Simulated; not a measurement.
# Be chain started as a zigzag under tension and compression

Wanted: energy, moment and open channels of the Be chain started as a zigzag from 12 % compression to 30 % stretch.

Method: DFT PBE, plane waves, PAW; relaxation of a chain's period, in the first sound run; inputs show where later runs differ.

### Step 1. Set-up

The cell holds 2 atoms: 2 Be. Its edges and angles: a = 9.000 Å, b = 7.500 Å, c = 3.221 Å, α = 90.0°, β = 90.0°, γ = 90.0°. Vacuum lies along a and b. The structure's axis is c.

### Step 2. Relaxation of atoms and period

Band widths follow the bond lengths, so the chain is relaxed first. The atoms and the third cell vector are free; the box across stays fixed as vacuum. Moments are seeded so that a magnetic state can form if it lies lower. A Fermi-Dirac smearing is set since the result may be a metal. The pressure printed is a third of the stress's trace over the whole box, vacuum included; only the stress along the axis is relaxed.

input.yaml reads:

```yaml
crystal:
  lattice:
    - [9.0, 0.0, 0.0]
    - [0.0, 7.5, 0.0]
    - [0.0, 0.0, 3.2209928187]
  atoms:
    - { symbol: Be, position: [0.452426882, 0.5, 0.0], spin: 0.5 }
    - { symbol: Be, position: [0.547573118, 0.5, 0.5], spin: 0.5 }
magnetization:
  spin_polarized: true
kpoints:
  mp_grid: { grid: [1, 1, 25] }
scf:
  occupations: { method: fermi_dirac, width: 0.05 }
hamiltonian:
  xc: pbe
relax:
  cell: { fix: [a, b, alpha, beta, gamma] }
  max_steps: 60
```

Command:

```
$ dft run input.yaml --threads 4 --pin off --max-ram 8192MiB --backend cpu --events-out ev --progress --plain --runs-dir out
```

Numbers of over 12 decimals in the logs are rounded to 6 here.

What it wrote:

```text
Engine: dft, aarch64-unknown-linux-gnu
Pseudopotentials: kind: paw
Pseudopotential: Be, paw, valence charge 2, recommended cutoff 420 eV (normal), Be.paw
Functional definition: PBE
  parameter kappa = 0.804
  parameter beta = 0.066725
  exchange = pbe_x(kappa = kappa, mu = beta*pi^2/3)
  correlation = pbe_c(beta = beta)
Crystal: 2 atoms, lattice volume = 217.417 Å³
Basis set: ecut = 420 eV, 4281 PW (Γ), exchange–correlation on 128×108×48 points (8 copies of the dense FFT grid, shifted against one another)
Bands: 7, of which v1, the nominal top of the filled ones, is band 2 counted from 1 (1 counted from 0)
Symmetry: 8 space group operations
Space group: Pmma (ITA 51), of the structure as read, at distance tolerance 6.0e-5 Å
Magnetic group: BNS 51.289 (UNI 387), of the structure as read, at distance tolerance 6.0e-5 Å
k-points: 13 of 25
Non-local potential: Be, projectors of the file, l = 0: 2, l = 1: 2, l = 2: 1
PAW form: soft (Blöchl's): semilocal exchange-correlation on the pseudo side does not see the compensation charge
PAW one-centre angular grid: Be, 110 points (default); XC on 64 Gauss nodes
Initial density: superposition of atomic densities (neutral atoms: chi_scale 0, normalization atom)
Starting moments: Σ|m| = 1 μB on 2 of 2 sites
Initial wavefunctions: pseudopotential atomic-orbital guess
Functional: x = pbe(κ = 0.804, μ = 0.219515), c = pbe(β = 0.066725)
SCF iter   1: F=—  HF=-180.942589 eV  |F-HF|=—  |Δ(HF+E_count)|=         —  Δρ=1.50e-2 (↑1.27e-2 ↓1.50e-2)  dr2=3.26e0  dr2_m=8.90e-3  M=0.686 μB ∫|m|=0.686 μB  β_m=0.30  ethr=3.10e-3  ⟨swp⟩=7.5  Hψ=2106  notcnv=0
preconditioner: auto → none  [insulator: Δε(μ)=0.120 eV  Ē_g=6.640 eV  σ=0.050 eV  W_gap=0.53  n_scr=10 (ndim 8)  ℏωp=5.0 eV  f_vac=0.527  D(μ)=0.75/eV (n_scr^D=2)  ε∞_Penn≈1.6]
SCF iter   2: F=—  HF=-180.086049 eV  |F-HF|=—  |Δ(HF+E_count)|=   8.57e-1  Δρ=8.10e-3 (↑5.38e-3 ↓8.10e-3)  dr2=7.27e-1  dr2_m=6.63e-3  M=0.735 μB ∫|m|=0.735 μB  β_m=0.30  ethr=3.10e-3  ⟨swp⟩=2.2  Hψ=557  notcnv=0  defer=8
preconditioner: auto → LDOS  [metal: Δε(μ)=0.078 eV  Ē_g=6.010 eV  σ=0.050 eV  W_gap=0.33  n_scr=10 (ndim 8)  ℏωp=5.0 eV  f_vac=0.554  D(μ)=1.40/eV (n_scr^D=4)]
spin=Collinear: LDOS preconditioning applied to the charge; magnetization (m = ρ↑ − ρ↓) channel mixes plain (no charge-response kernel on spin).
SCF iter   3: F=—  HF=-179.901726 eV  |F-HF|=—  |Δ(HF+E_count)|=   1.84e-1  Δρ=2.37e-3 (↑2.37e-3 ↓1.54e-3)  dr2=3.56e-2  dr2_m=4.30e-3  M=0.713 μB ∫|m|=0.713 μB  β_m=0.30  ethr=3.10e-3  ⟨swp⟩=2.4  Hψ=365  notcnv=0  defer=8
SCF iter   4: F=—  HF=-179.905771 eV  |F-HF|=—  |Δ(HF+E_count)|=   4.04e-3  Δρ=2.20e-3 (↑8.89e-4 ↓2.20e-3)  dr2=2.29e-2  dr2_m=2.43e-3  M=0.714 μB ∫|m|=0.714 μB  β_m=0.30  ethr=8.90e-4  ⟨swp⟩=2.6  Hψ=363  notcnv=0  defer=8
SCF iter   5: F=—  HF=-179.906299 eV  |F-HF|=—  |Δ(HF+E_count)|=   5.28e-4  Δρ=9.72e-4 (↑9.72e-4 ↓7.97e-4)  dr2=6.22e-4  dr2_m=1.43e-3  M=0.713 μB ∫|m|=0.713 μB  β_m=0.30  ethr=5.72e-4  ⟨swp⟩=2.7  Hψ=333  notcnv=0  defer=8
SCF iter   6: F=—  HF=-179.908927 eV  |F-HF|=—  |Δ(HF+E_count)|=   2.63e-3  Δρ=7.45e-4 (↑6.69e-4 ↓7.45e-4)  dr2=2.29e-4  dr2_m=9.38e-4  M=0.712 μB ∫|m|=0.712 μB  β_m=0.30  ethr=1.56e-5  ⟨swp⟩=2.3  Hψ=317  notcnv=0  defer=8
Mixer restart at iter 6: flushing history
spin-set hold released at iteration 6 (site moments contracting): the magnetisation degrees of freedom join the quasi-Newton model from the next iteration; the mixer history was flushed
SCF iter   7: F=—  HF=-179.910363 eV  |F-HF|=—  |Δ(HF+E_count)|=   1.44e-3  Δρ=6.05e-4 (↑5.39e-4 ↓6.05e-4)  dr2=1.36e-4  dr2_m=6.18e-4  M=0.713 μB ∫|m|=0.713 μB  β_m=0.59  ethr=5.72e-6  ⟨swp⟩=2.3  Hψ=303  notcnv=0  defer=8
SCF iter   8: F=—  HF=-179.913205 eV  |F-HF|=—  |Δ(HF+E_count)|=   2.84e-3  Δρ=1.57e-4 (↑1.28e-4 ↓1.57e-4)  dr2=1.14e-5  dr2_m=3.92e-5  M=0.719 μB ∫|m|=0.720 μB  β_m=0.82  ethr=3.41e-6  ⟨swp⟩=2.7  Hψ=370  notcnv=0  defer=8
SCF iter   9: F=—  HF=-179.913574 eV  |F-HF|=—  |Δ(HF+E_count)|=   3.69e-4  Δρ=6.43e-5 (↑5.58e-5 ↓6.43e-5)  dr2=2.10e-5  dr2_m=5.63e-6  M=0.728 μB ∫|m|=0.731 μB  β_m=0.91  ethr=2.84e-7  ⟨swp⟩=3.0  Hψ=359  notcnv=0  defer=8
SCF iter  10: F=—  HF=-179.913635 eV  |F-HF|=—  |Δ(HF+E_count)|=   6.12e-5  Δρ=1.86e-5 (↑1.86e-5 ↓1.83e-5)  dr2=5.33e-6  dr2_m=3.23e-7  M=0.735 μB ∫|m|=0.738 μB  β_m=0.96  ethr=2.84e-7  ⟨swp⟩=2.0  Hψ=264  notcnv=0  defer=8
SCF iter  11: F=—  HF=-179.913640 eV  |F-HF|=—  |Δ(HF+E_count)|=   5.10e-6  Δρ=3.93e-6 (↑3.80e-6 ↓3.93e-6)  dr2=1.50e-7  dr2_m=1.35e-8  M=0.737 μB ∫|m|=0.740 μB  β_m=0.98  ethr=1.33e-7  ⟨swp⟩=2.0  Hψ=291  notcnv=0  defer=8
SCF iter  12: F=—  HF=-179.913640 eV  |F-HF|=—  |Δ(HF+E_count)|=   4.28e-7  Δρ=1.09e-6 (↑1.09e-6 ↓9.13e-7)  dr2=6.31e-9  dr2_m=8.53e-10  M=0.737 μB ∫|m|=0.740 μB  β_m=0.96  ethr=2.50e-9  ⟨swp⟩=4.3  Hψ=438  notcnv=0
SCF iter  13: F=—  HF=-179.913640 eV  |F-HF|=—  |Δ(HF+E_count)|=   5.32e-8  Δρ=2.60e-7 (↑1.99e-7 ↓2.60e-7)  dr2=3.55e-10  dr2_m=7.42e-11  M=0.736 μB ∫|m|=0.740 μB  β_m=0.98  ethr=1.58e-10  ⟨swp⟩=3.6  Hψ=411  notcnv=0
SCF iter  14: F=-179.913640 eV  HF=-179.913640 eV  |F-HF|=4.24e-10  |Δ(HF+E_count)|=   1.44e-8  Δρ=4.06e-8 (↑4.06e-8 ↓3.36e-8)  dr2=2.36e-11  dr2_m=8.82e-13  M=0.737 μB ∫|m|=0.740 μB  ethr=8.86e-12  ⟨swp⟩=3.2  Hψ=380  notcnv=0
SCF 1 converged in 14 iterations: F = -179.913640 eV  dr2 = 2.36e-11
  greatest PAW one-centre occupation: 0.441 electrons in one spin orbital (limit 2), on the Be atom at site 1 (counted from 0), in its partial waves of l = 0
relax step   1: F+E_penalty+E_count = -179.91364044 eV  Δ(F+E_penalty+E_count) = +0.000e0 eV  max|allowed force component| = 2.051e0 eV/Å  Δτ_max = 0.0000 Å  P = +1.156 GPa  Ω = 217.417 Å³  fix = [a, b, alpha, beta, gamma]  reactions: a +1.336, b +0.025 GPa  (14 SCF iters, dr2 threshold 1.00e-7 eV, accepted)
Crystal: 2 atoms, lattice volume = 213.444 Å³
Basis set: ecut = 420 eV, 4209 PW (Γ), exchange–correlation on 128×108×48 points (8 copies of the dense FFT grid, shifted against one another)
Initial density: handed on by an earlier stage of this run
Starting moments: Σ|m| = 1 μB on 2 of 2 sites; this step starts from the density that it was given
Initial wavefunctions: those handed on with the density
iter 1 solved again at ethr=1.24e-3 eV; its pass at ethr=3.10e-3 eV (dr2=4.97e-2 eV) is discarded
SCF iter   1: F=—  HF=-180.303820 eV  |F-HF|=—  |Δ(HF+E_count)|=         —  Δρ=2.32e-3 (↑1.87e-3 ↓2.32e-3)  dr2=4.96e-2  dr2_m=7.71e-4  M=0.650 μB ∫|m|=0.651 μB  β_m=0.30  ethr=1.24e-3  ⟨swp⟩=1.1  Hψ=2334  notcnv=0
[...]
relax step   5: F+E_penalty+E_count = -181.15740122 eV  Δ(F+E_penalty+E_count) = -2.679e-1 eV  max|allowed force component| = 4.980e-1 eV/Å  Δτ_max = 0.0703 Å  P = -1.809 GPa  Ω = 182.514 Å³  energy of the carried Pulay correction = +6.082e-4 eV  fix = [a, b, alpha, beta, gamma]  reactions: a -0.568, b -0.011 GPa  (9 SCF iters, dr2 threshold 2.00e-7 eV, accepted)
relax step   6: F+E_penalty+E_count = -181.45345704 eV  Δ(F+E_penalty+E_count) = -2.961e-1 eV  max|allowed force component| = 4.200e-1 eV/Å  Δτ_max = 0.0207 Å  P = -1.650 GPa  Ω = 171.794 Å³  energy of the carried Pulay correction = +8.170e-4 eV  fix = [a, b, alpha, beta, gamma]  reactions: a -0.505, b +0.009 GPa  (9 SCF iters, dr2 threshold 2.00e-7 eV, accepted)
relax step   7: F+E_penalty+E_count = -181.71666951 eV  Δ(F+E_penalty+E_count) = -2.632e-1 eV  max|allowed force component| = 2.277e-1 eV/Å  Δτ_max = 0.0009 Å  P = -1.211 GPa  Ω = 161.197 Å³  energy of the carried Pulay correction = +1.035e-3 eV  fix = [a, b, alpha, beta, gamma]  reactions: a -0.228, b +0.055 GPa  (26 SCF iters, dr2 threshold 2.00e-7 eV, accepted)
relax step   8: F+E_penalty+E_count = -181.87852667 eV  Δ(F+E_penalty+E_count) = -1.619e-1 eV  max|allowed force component| = 2.630e-1 eV/Å  Δτ_max = 0.0218 Å  P = -0.550 GPa  Ω = 150.327 Å³  energy of the carried Pulay correction = +1.272e-3 eV  fix = [a, b, alpha, beta, gamma]  reactions: a -0.338, b +0.078 GPa  (11 SCF iters, dr2 threshold 2.00e-7 eV, accepted)
relax step   9: F+E_penalty+E_count = -181.90232019 eV  Δ(F+E_penalty+E_count) = -2.379e-2 eV  max|allowed force component| = 1.380e-1 eV/Å  Δτ_max = 0.0329 Å  P = +0.129 GPa  Ω = 146.411 Å³  energy of the carried Pulay correction = +1.361e-3 eV  fix = [a, b, alpha, beta, gamma]  reactions: a +0.413, b +0.088 GPa  (10 SCF iters, dr2 threshold 2.00e-7 eV, accepted)
relax step  10: F+E_penalty+E_count = -181.90425779 eV  Δ(F+E_penalty+E_count) = -1.938e-3 eV  max|allowed force component| = 3.971e-3 eV/Å  Δτ_max = 0.0131 Å  P = +0.083 GPa  Ω = 145.781 Å³  energy of the carried Pulay correction = +1.375e-3 eV  fix = [a, b, alpha, beta, gamma]  reactions: a +0.147, b +0.089 GPa  (10 SCF iters, dr2 threshold 2.00e-7 eV, accepted)
Basis set: ecut = 420 eV, 2873 PW (Γ), exchange–correlation on 128×108×30 points (8 copies of the dense FFT grid, shifted against one another)
Initial wavefunctions: pseudopotential atomic-orbital guess (no wavefunctions were taken with the density)
iter 1 solved again at ethr=6.98e-6 eV; its pass at ethr=3.10e-3 eV (dr2=2.79e-4 eV) is discarded
SCF iter   1: F=—  HF=-181.903976 eV  |F-HF|=—  |Δ(HF+E_count)|=         —  Δρ=1.04e-5 (↑1.04e-5 ↓1.04e-5)  dr2=6.93e-8  dr2_m=2.42e-12  M=0.000 μB ∫|m|=0.000 μB  β_m=0.30  ethr=6.98e-6  ⟨swp⟩=2.2  Hψ=2282  notcnv=0
eigensolver tolerance schedule: the retry pair's looser diagonalisation over-reported the residual by 4026.94 of it (diagonalisation noise at an unbounded share of the residual, at the tolerance the schedule requests for it); recorded, not acted on — ethr = c·dr2/N_el stays at c = 1.0e-1
preconditioner: auto → LDOS  [metal: Δε(μ)=0.090 eV  Ē_g=6.793 eV  σ=0.050 eV  W_gap=0.37  n_scr=10 (ndim 8)  ℏωp=6.2 eV  f_vac=0.520  D(μ)=1.80/eV (n_scr^D=10)]
spin=Collinear: LDOS preconditioning applied to the charge; magnetization (m = ρ↑ − ρ↓) channel mixes plain (no charge-response kernel on spin).
SCF iter   2: F=—  HF=-181.903977 eV  |F-HF|=—  |Δ(HF+E_count)|=   6.97e-7  Δρ=7.34e-6 (↑7.34e-6 ↓7.34e-6)  dr2=2.93e-8  dr2_m=2.16e-12  M=0.000 μB ∫|m|=0.000 μB  β_m=0.58  ethr=1.73e-9  ⟨swp⟩=2.8  Hψ=272  notcnv=0
SCF iter   3: F=—  HF=-181.903978 eV  |F-HF|=—  |Δ(HF+E_count)|=   8.13e-7  Δρ=1.30e-6 (↑1.30e-6 ↓1.30e-6)  dr2=1.86e-9  dr2_m=1.42e-12  M=0.000 μB ∫|m|=0.000 μB  β_m=0.57  ethr=7.31e-10  ⟨swp⟩=2.0  Hψ=242  notcnv=0
SCF iter   4: F=—  HF=-181.903978 eV  |F-HF|=—  |Δ(HF+E_count)|=   2.44e-8  Δρ=2.41e-7 (↑2.38e-7 ↓2.41e-7)  dr2=1.74e-10  dr2_m=1.09e-12  M=0.000 μB ∫|m|=0.000 μB  β_m=0.73  ethr=4.64e-11  ⟨swp⟩=2.1  Hψ=242  notcnv=0
SCF iter   5: F=-181.903978 eV  HF=-181.903978 eV  |F-HF|=1.28e-11  |Δ(HF+E_count)|=  5.02e-10  Δρ=5.35e-8 (↑4.43e-8 ↓5.35e-8)  dr2=1.01e-11  dr2_m=7.58e-13  M=0.000 μB ∫|m|=0.000 μB  ethr=1.00e-12  ⟨swp⟩=4.0  Hψ=665  notcnv=0
the starting moments were not kept: the SCF closed with an absolute magnetisation of 1.4e-5 μB, where they sum to 1 μB in size (2 sites). That is at most 0.1 of that sum. Measured as dr2_m measures the in/out step, that magnetisation stands 1.7e-11 eV from none, at or under the dr2_threshold of 2.0e-11 eV: it is no larger than a step whose dr2_m would equal this threshold.
SCF 11 converged in 5 iterations: F = -181.903978 eV  dr2 = 1.01e-11
relax step  11: F+E_penalty+E_count = -181.90397769 eV  Δ(F+E_penalty+E_count) = +2.801e-4 eV  max|allowed force component| = 4.054e-3 eV/Å  Δτ_max = 0.0000 Å  P = +0.081 GPa  Ω = 145.781 Å³  fix = [a, b, alpha, beta, gamma]  reactions: a +0.145, b +0.087 GPa  stress off target by 9.88e-3 GPa on what of the cell is left free  SCF on the basis re-selected at this cell (its energy is not comparable with the rows above)  (5 SCF iters)
basis re-selected at this cell: Δ(F+E_penalty+E_count) = +2.801e-4 eV, ΔP = -0.003 GPa vs the last step (what re-selecting the basis moved, of the pressure what is left beyond the Pulay correction that the steps carried, after the strain that the cell walked since its last selection, with what the two solves' SCF thresholds leave and, on support functions, any second-order correction that the steps lacked; it is no measure of the basis error at this ecutwfc). The dense FFT grid was sized anew with the basis: this SCF ran on 64×54×15 points, the steps before it on 64×54×24, so part of this shift can come from that change (see relax.cell in the input reference). [rest of the remark cut]
SCF converged after 5 iterations
Magnetization: 0.0000 μB (2.0000 up, 2.0000 down)
Absolute magnetization: 0.0000 μB (∫|ρ↑−ρ↓|, with the PAW one-centre terms)
Spin contamination: 0.0000 ħ² per cell (⟨S²⟩ above its minimum at these occupations)
Per-site moments (μB) at R_I (Å): [(1.9596130143514656e-6, 0.849862), (1.9596130143400446e-6, 0.849862)]
Free energy (F): -181.903978 eV
Harris-Foulkes:  -181.903978 eV  (|F-HF|=1.28e-11)
Internal energy: -181.889331 eV  (E = F + TS)
E sigma→0 (E₀):  -181.896655 eV
Entropy (-TS):   -0.014646 eV (-7.323 meV/atom)
Fermi energy:    -3.094662 eV
--- Per-component energies (eV) ---
  E_band       = -21.844384
  E_kinetic    = 33.286841
  E_local      = -139.363673  (includes V_loc(G=0)·N_el)
  E_nonlocal   = 11.122719
  E_hartree    = 55.667100
  E_xc         = -34.725904
  E_vxc        = -35.157853  (∫ρ·V_xc dr)
  E_paw        = -119.307526  (= ΣΔE_a)
  E_vpaw       = -3.066588  (= ΣTr[D̂ρ^β])
  E_aug_tail   = -0.000001  (compensation charges beyond the density's cutoff)
  E_ewald      = 11.431112
  E_smearing   = -0.014646  (= −TS)
  E_closure    = -0.000000  (closes the sum)
  Σ components = -181.903978   (vs F -181.903978, Δ=0.00e0)
--- Forces (eV/Å), atoms counted from 1 ---
  atom   1  Be     0.00405434     0.00000000     0.00000000
  atom   2  Be    -0.00405434    -0.00000000     0.00000000
  max |Σ_I F_I| component: 8.67e-19 eV/Å
--- Stress (GPa, compression-positive) ---
        0.145076       0.000000       0.000000
        0.000000       0.087234      -0.000000
        0.000000      -0.000000       0.009882
  P = ⅓ Tr σ = 0.0807 GPa (0.807 kbar)
--- Relaxed structure (10 steps of the walk, 10 accepted, 1 SCFs on fresh bases) ---
  F+E_penalty+E_count = -181.90397769 eV   max|allowed force component| = 4.054e-3 eV/Å   (the final SCF, on the basis selected at the relaxed cell)
  cell:  # Å, volume = 145.7807 Å³
    - [9.0, 0.0, 0.0]
    - [0.0, 7.5, 0.0]
    - [0.0, 0.0, 2.159713]
  atoms:
    - { symbol: Be, position: [0.402522, 0.500000, 0.0] }
    - { symbol: Be, position: [0.597478, 0.500000, 0.5] }
```

It took 13 s on 4 threads of Arm Neoverse V2, shared host; peak memory 0.42 GiB; 46 s of CPU time.

Step by step:

```tsv
step	energy less that of the first step (eV)	largest force component (eV/Å)	pressure (GPa)	volume (Å³)
1	0.0000	2.0511	1.16	217.42
2	-0.3867	1.0992	-0.04	213.44
3	-0.6505	0.8327	-0.53	203.99
4	-0.9759	0.2272	-1.55	193.38
5	-1.2438	0.4980	-1.81	182.51
6	-1.5398	0.4200	-1.65	171.79
7	-1.8030	0.2277	-1.21	161.20
8	-1.9649	0.2630	-0.55	150.33
9	-1.9887	0.1380	0.13	146.41
10	-1.9906	0.0040	0.08	145.78
11*	-1.9903	0.0041	0.08	145.78
```

Relaxation steps marked * repeat the geometry before them on a plane-wave basis chosen anew for their cell, so energy and pressure can jump there.

The run keeps the 8 symmetry operations that it works with, so distortions that break them were not tested.

```tsv
cell as run	before	after	change
c (Å)	3.221	2.160	-32.9 %
```

The atoms that moved most (Å, along periodic axes as changes of fractional coordinates times the final cell, across vacuum about the mean position):

```tsv
atom	dx	dy	dz	length
Be1	-0.449	0.000	0.000	0.449
Be2	0.449	0.000	0.000	0.449
```

The relaxed structure:

```cif
data_structure
_symmetry_space_group_name_H-M 'P 1'
_symmetry_Int_Tables_number 1
_cell_length_a 9.0000
_cell_length_b 7.5000
_cell_length_c 2.1597
_cell_angle_alpha 90.000
_cell_angle_beta 90.000
_cell_angle_gamma 90.000
_cell_volume 145.78
loop_
_atom_site_label
_atom_site_type_symbol
_atom_site_fract_x
_atom_site_fract_y
_atom_site_fract_z
_atom_site_occupancy
Be1 Be 0.40252 0.50000 0.00000 1
Be2 Be 0.59748 0.50000 0.50000 1
```

This step gave:

- energy at zero smearing: -181.8967 eV
- cell length along the wire: 2.160 Å

The cell's length comes to 2.160 Å with no moment. That is -33 % against the start, more than a small adjustment.

The cell shrank by 32.9 % in its periodic edges. First to last step the energy falls by 1.990 eV, across changes of basis; the largest move, 0.45 Å, is that of Be1 and 1 other atom alike.

(Part 1 of 4 ends here.)

[Logs are printed without paths, hosts, clocks, repeated set-up lines and the standing remarks that a program may print on its own settings, such as how far it seeks lower states.]

[Hosts, paths, dates, database ids (printed as entryN), source tags and the programs' standing remarks are cut or masked in the printed files.]
